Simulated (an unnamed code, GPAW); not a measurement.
# The basis that the transmission of a Ag chain with CO on top of one atom needs, part 2 of 2

Aim: T(E), conductance and thermopower of a Ag chain with CO on top of one atom, and what cheaper settings cost in accuracy.

GPAW 26.7.0 and the unnamed code; GPAW LCAO, PAW setups; Landauer transmission from Green's functions with principal layers (ASE), zero bias.

So far, transmission at the Fermi level (one spin): step 3 (double-zeta polarised basis, PBE, GPAW) 0.0599; step 4 (basis szp(dzp), PBE, GPAW) 0.0783; step 5 (basis sz(dzp), PBE, GPAW) 0.0708; step 6 (revPBE) 0.0559.

### 9. Grid spacing 0.14, potential alignment off: h = 0.14 and align = false (continued)

One spin. Table of transmission, zone mean by energy, zero at the Fermi level:

```tsv
energy (eV)	transmission, zone mean
-2.00	0.382
-1.85	0.156
-1.70	0.0267
-1.60	8.6e-8
-1.45	6.5e-8
-1.30	6.9e-8
-1.15	6.6e-8
-1.05	0.882
-0.90	0.397
-0.75	0.357
-0.60	0.317
-0.50	0.294
-0.35	0.259
-0.20	0.194
-0.05	0.0929
0.00	0.0603
0.05	0.0330
0.20	1.6e-4
0.35	0.0303
0.50	0.0846
0.60	0.120
0.75	0.163
0.90	0.188
1.00	0.192
1.05	0.191
1.15	0.181
1.30	0.151
1.45	0.109
1.60	0.0625
1.70	0.0348
1.85	0.00631
2.00	0.00141
```

Not self-consistent under bias; the bias window is split evenly. Table of current through one cell, from the zero-bias transmission by bias:

```tsv
bias (V)	current through one cell, from the zero-bias transmission (μA)
0.100	0.485
0.200	1.01
0.500	3.11
1.000	8.98
1.500	17.7
2.000	29.0
```

Table of transmission of the three most open eigenchannels by energy, zero at the Fermi level:

```tsv
energy (eV)	channel 1	channel 2	channel 3
-2.00	0.331	0.0287	0.0221
-1.85	0.144	0.00651	0.00540
-1.70	0.0267	6.2e-8	1.8e-11
-1.60	6.3e-8	2.2e-8	1.7e-11
-1.45	6.5e-8	1.6e-11	0
-1.30	6.9e-8	1.3e-11	0
-1.15	6.6e-8	4.8e-11	1.1e-12
-1.05	0.882	1.4e-5	2.2e-10
-0.90	0.397	3.3e-8	8.4e-12
-0.75	0.357	4.7e-8	1.5e-11
-0.60	0.317	5.2e-8	1.7e-11
-0.50	0.294	5.4e-8	1.7e-11
-0.35	0.259	5.6e-8	1.7e-11
-0.20	0.194	5.7e-8	1.7e-11
-0.05	0.0929	5.8e-8	1.7e-11
0.00	0.0603	5.8e-8	1.7e-11
0.05	0.0330	5.8e-8	1.7e-11
0.20	1.5e-4	7.7e-8	1.7e-11
0.35	0.0303	6.2e-8	1.7e-11
0.50	0.0846	6.2e-8	1.7e-11
0.60	0.120	6.2e-8	1.7e-11
0.75	0.163	6.2e-8	1.7e-11
0.90	0.188	6.3e-8	1.7e-11
1.05	0.191	6.3e-8	1.7e-11
1.15	0.181	6.3e-8	1.7e-11
1.30	0.151	6.4e-8	1.6e-11
1.45	0.109	6.4e-8	1.6e-11
1.60	0.0625	6.4e-8	1.6e-11
1.70	0.0348	6.4e-8	1.6e-11
1.85	0.00631	6.4e-8	1.6e-11
2.00	0.00141	6.3e-8	1.6e-11
```

The conductance, 0.0617 G₀, lies 0.5 % above that of the dzp run.

### 10. A second varied run

A last run, with other settings again.

The input, run.py:

```python
import json
import numpy as np
from ase import Atoms
from ase.transport.calculators import TransportCalculator
from gpaw import GPAW, FermiDirac
from gpaw.lcao.tools import get_lcao_hamiltonian
from scipy.linalg import eigh

# The junction with lead layers at both ends, along the third cell vector
device = Atoms(
    ['Ag', 'Ag', 'Ag', 'Ag', 'Ag', 'Ag', 'Ag', 'C', 'O', 'Ag', 'Ag', 'Ag', 'Ag', 'Ag', 'Ag'],
    positions=[
        [4.50000, 4.50000, 1.33000],
        [4.50000, 4.50000, 3.99000],
        [4.50000, 4.50000, 6.65000],
        [4.50000, 4.50000, 9.31000],
        [4.50000, 4.50000, 11.97000],
        [4.50000, 4.50000, 14.63000],
        [4.50000, 4.50000, 17.29000],
        [6.31420, 4.50000, 17.29000],
        [7.47420, 4.50000, 17.29000],
        [4.50000, 4.50000, 19.95000],
        [4.50000, 4.50000, 22.61000],
        [4.50000, 4.50000, 25.27000],
        [4.50000, 4.50000, 27.93000],
        [4.50000, 4.50000, 30.59000],
        [4.50000, 4.50000, 33.25000]],
    cell=[[9.0, 0.0, 0.0], [0.0, 9.0, 0.0], [0.0, 0.0, 34.58]],
    pbc=True)

# One principal layer of the lead: the first 4 atoms of the device
lead = Atoms(
    ['Ag', 'Ag', 'Ag', 'Ag'],
    positions=[
        [4.50000, 4.50000, 1.33000],
        [4.50000, 4.50000, 3.99000],
        [4.50000, 4.50000, 6.65000],
        [4.50000, 4.50000, 9.31000]],
    cell=[[9.0, 0.0, 0.0], [0.0, 9.0, 0.0], [0.0, 0.0, 10.64]],
    pbc=True)

settings = dict(mode='lcao', basis='dzp', xc='PBE', h=0.18,
                occupations=FermiDirac(0.1), maxiter=75,
                mixer=dict(beta=0.1, nmaxold=8, weight=100.0),
                convergence=dict(density=0.0001))
energies = np.arange(-2, 2 + 1e-9, 0.05)
eta = 0.0001
n1, n2 = 1, 1
# k and -k transmit alike, so half of the mesh across the current serves
mesh = [(i, j) for i in range(n1) for j in range(n2) if (i, j) <= (-i % n1, -j % n2)]
weights = np.array([1 if (i, j) == (-i % n1, -j % n2) else 2 for i, j in mesh]) / (n1 * n2)

# [... helper functions left out ...]
fermi_lead = ground_state(lead, (1, 1, 1), 'lead.txt')
fermi_device = ground_state(device, (1, 1, 3), 'device.txt')
# [... loop over the mesh left out, but for ...]
        # Shift the lead onto the potential of the device's first layer
        shift = ((H[:, 0, 0] - H0[:, 0, 0]) / S0[0, 0]).real.mean()
# [...]
kT = 8.617333e-5 * 300
bias = [0.1, 0.2, 0.5, 1.0, 1.5, 2.0]
# [... integrals and printing left out ...]
```

On the command line:

```sh
$ OMP_NUM_THREADS=1 OPENBLAS_NUM_THREADS=2 python run.py
```

The run finished. A setting was moved off its sound value on purpose, so it serves as a test and not as the result.

The fault put into the input: one k-point along the lead (lead_nz = 1).

The two runs compared:

```tsv
quantity	this run	sound run	difference
conductance (G₀)	0.061648	0.061445	2.0e-4
largest coupling past the next principal layer (eV)	3.555e-5	3.556e-5	-1.4e-8
largest misfit of the first principal layer (eV)	0.13608	0.081389	0.0547
shift that aligns the lead (eV)	-0.014653	-9.493e-4	-0.0137
transmission at the Fermi level (one spin)	0.060185	0.059943	2.4e-4
```

One result that differs is the largest misfit of the first principal layer, 0.136 eV against 0.0814 eV.

### 11. Summary of results

```
conductance                                        : 0.0614 G₀
transmission at the Fermi level, mean of the spins : 0.0599
```

In the dzp basis the junction conducts 0.0614 G₀ at 300 K, with T = 0.0599 a spin at the Fermi level; no smaller basis tried comes within 10 % of that conductance. At the Fermi level one eigenchannel carries the current (0.060). Measured against the first run (dzp), the nearest curve is that of dzp-revPBE (r.m.s. 0.026) and the farthest that of sz (0.17). The geometry was built from estimated bond lengths and not relaxed, so the numbers describe this model structure. The run had no spin polarisation, so a magnetic state, which chains and small molecules with open shells often have, wasn't tested. An evenly spaced straight chain is an idealisation: free chains tend to dimerise, zigzag or, where a band edge lies near the Fermi level, turn magnetic. The currents use the zero-bias T(E) throughout, which holds only while the bias is small against the distance to the nearest feature. The thermopower isn't quoted: it samples T(E) farther from the Fermi level than the conductance does, and the energy grid wasn't tested for it.

[Logs are printed without paths, hosts, clocks, repeated set-up lines and the standing remarks that a program may print on its own settings, such as how far it seeks lower states.]

[Hosts, paths, dates, database ids (printed as entryN), source tags and the programs' standing remarks are cut or masked in the printed files.]
